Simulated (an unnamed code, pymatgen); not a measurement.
# Simulating diffraction from Nb2BN

Aim: the powder lines of Nb2BN, from the structure by a short script. The structure is made up (other elements in a known structure type) and was relaxed with DFT (r2SCAN) in that symmetry; it need not be stable.

Library: pymatgen 2026.9.24; kinematic powder neutron diffraction, constant wavelength, bound coherent scattering lengths of natural elements, Lorentz factor 1/(sin² θ cos θ), nuclear scattering alone.

## Run 1: neutrons of λ = 1.594 Å (absorption by B left out)

sample.cif:

```cif
data_sample
_cell_length_a 3.18238
_cell_length_b 3.18238
_cell_length_c 15.74807
_cell_angle_alpha 90.0000
_cell_angle_beta 90.0000
_cell_angle_gamma 120.0000
_space_group_name_H-M_alt 'R-3m'
_space_group_IT_number 166
loop_
_space_group_symop_operation_xyz
  'x,y,z'
  '-x,-y,-z'
  '-y,x-y,z'
  'y,-x+y,-z'
  '-x+y,-x,z'
  'x-y,x,-z'
  'y,x,-z'
  '-y,-x,z'
  'x-y,-y,-z'
  '-x+y,y,z'
  '-x,-x+y,-z'
  'x,x-y,z'
  'x+666667/1000000,y+333333/1000000,z+333333/1000000'
  '-x+666667/1000000,-y+333333/1000000,-z+333333/1000000'
  '-y+666667/1000000,x-y+333333/1000000,z+333333/1000000'
  'y+666667/1000000,-x+y+333333/1000000,-z+333333/1000000'
  '-x+y+666667/1000000,-x+333333/1000000,z+333333/1000000'
  'x-y+666667/1000000,x+333333/1000000,-z+333333/1000000'
  'y+666667/1000000,x+333333/1000000,-z+333333/1000000'
  '-y+666667/1000000,-x+333333/1000000,z+333333/1000000'
  'x-y+666667/1000000,-y+333333/1000000,-z+333333/1000000'
  '-x+y+666667/1000000,y+333333/1000000,z+333333/1000000'
  '-x+666667/1000000,-x+y+333333/1000000,-z+333333/1000000'
  'x+666667/1000000,x-y+333333/1000000,z+333333/1000000'
  'x+333333/1000000,y+666667/1000000,z+666667/1000000'
  '-x+333333/1000000,-y+666667/1000000,-z+666667/1000000'
  '-y+333333/1000000,x-y+666667/1000000,z+666667/1000000'
  'y+333333/1000000,-x+y+666667/1000000,-z+666667/1000000'
  '-x+y+333333/1000000,-x+666667/1000000,z+666667/1000000'
  'x-y+333333/1000000,x+666667/1000000,-z+666667/1000000'
  'y+333333/1000000,x+666667/1000000,-z+666667/1000000'
  '-y+333333/1000000,-x+666667/1000000,z+666667/1000000'
  'x-y+333333/1000000,-y+666667/1000000,-z+666667/1000000'
  '-x+y+333333/1000000,y+666667/1000000,z+666667/1000000'
  '-x+333333/1000000,-x+y+666667/1000000,-z+666667/1000000'
  'x+333333/1000000,x-y+666667/1000000,z+666667/1000000'
loop_
_atom_site_label
_atom_site_type_symbol
_atom_site_fract_x
_atom_site_fract_y
_atom_site_fract_z
_atom_site_occupancy
  Nb1 Nb 0.333333 0.666667 0.91901 1
  N1 N 0.666667 0.333333 0.833333 1
  B1 B 0.000000 0.000000 0.000000 1
```

File run.py:

```python
from pymatgen.analysis.diffraction.neutron import NDCalculator
from pymatgen.io.cif import CifParser

s = CifParser("sample.cif", occupancy_tolerance=1.01).parse_structures(primitive=False)[0]
print(s.composition.formula, "|", len(s), "sites | density %.3f g/cm^3" % s.density)
calc = NDCalculator(wavelength=1.594)
pat = calc.get_pattern(s, two_theta_range=(0, 80))
print("2theta      d       I   hkl x multiplicity")
for tt, d, i, hkls in zip(pat.x, pat.d_hkls, pat.y, pat.hkls):
    if i >= 0.1:
        print("%7.3f %7.4f %7.2f  " % (tt, d, i) + " ".join("(" + " ".join(map(str, h["hkl"])) + ")x%d" % h["multiplicity"] for h in hkls))
```

```console
$ python run.py
```

```text
Nb6 B3 N3 | 12 sites | density 7.597 g/cm^3
2theta      d       I   hkl x multiplicity
 17.466  5.2494    2.44  (0 0 0 3)x2
 34.145  2.7148    3.12  (1 0 -1 1)x12
 41.342  2.2578  100.00  (1 0 -1 4)x12
 45.196  2.0741    2.69  (1 0 -1 5)x12
 54.192  1.7498    0.89  (0 0 0 9)x2
 54.427  1.7428    0.52  (1 0 -1 7)x12
 59.676  1.6019   54.02  (1 0 -1 8)x12
 60.117  1.5912   53.78  (2 -1 -1 0)x6
 63.120  1.5228    1.43  (2 -1 -1 3)x12
 70.983  1.3728    0.94  (2 0 -2 1)x12
 74.791  1.3123   13.08  (0 0 0 12)x2
 75.581  1.3006   39.29  (2 0 -2 4)x12
 77.707  1.2705    0.15  (1 0 -1 11)x12
 78.293  1.2625    1.19  (2 0 -2 5)x12
```

Time and hardware: 1.9 s on 4 threads of Intel(R) Xeon(R) Platinum 8488C (Sapphire Rapids), with other jobs on the host, peak memory 0.18 GiB.

14 lines are printed; the strongest is 104 at 41.34° (d = 2.258 Å).

## Run 2: neutrons of λ = 1.594 Å (absorption by B left out)

Changes to sample.cif:

```diff
@@ -56,2 +56,4 @@
-  N1 N 0.666667 0.333333 0.833333 1
-  B1 B 0.000000 0.000000 0.000000 1
+  N1 N 0.666667 0.333333 0.833333 0.5
+  B1 B 0.666667 0.333333 0.833333 0.5
+  B2 B 0.000000 0.000000 0.000000 0.5
+  N2 N 0.000000 0.000000 0.000000 0.5
```

```console
$ python run.py
```

```text
Nb6 B3 N3 | 12 sites | density 7.597 g/cm^3
2theta      d       I   hkl x multiplicity
 41.342  2.2578  100.00  (1 0 -1 4)x12
 45.196  2.0741    0.11  (1 0 -1 5)x12
 54.427  1.7428    0.16  (1 0 -1 7)x12
 59.676  1.6019   54.02  (1 0 -1 8)x12
 60.117  1.5912   53.78  (2 -1 -1 0)x6
 74.791  1.3123   13.08  (0 0 0 12)x2
 75.581  1.3006   39.29  (2 0 -2 4)x12
 77.707  1.2705    0.24  (1 0 -1 11)x12
```

It took 1.5 s on 4 threads of Intel(R) Xeon(R) Platinum 8488C (Sapphire Rapids) (shared host), peak memory 0.18 GiB.

8 lines are printed; the strongest is 104 at 41.34° (d = 2.258 Å), with B on site 3 exchanged with N on site 2, x = 0.5.

**Reading.** The cell of run 1 is trigonal, R-3m. All indices obey -h+k+l=3n, so the lattice is rhombohedrally centred (R). The space group sets no further condition on zones or rows. Absences alone leave R3, R-3, R32, R3m and R-3m; intensities must choose among them. pymatgen writes hexagonal indices with four numbers and prints one member of each family of equal d, which need not be the member that the centring allows; its multiplicities count absent members too.

[Logs are printed without paths, hosts, clocks, repeated set-up lines and the standing remarks that a program may print on its own settings, such as how far it seeks lower states.]

[A formula made up here can match a known compound.]
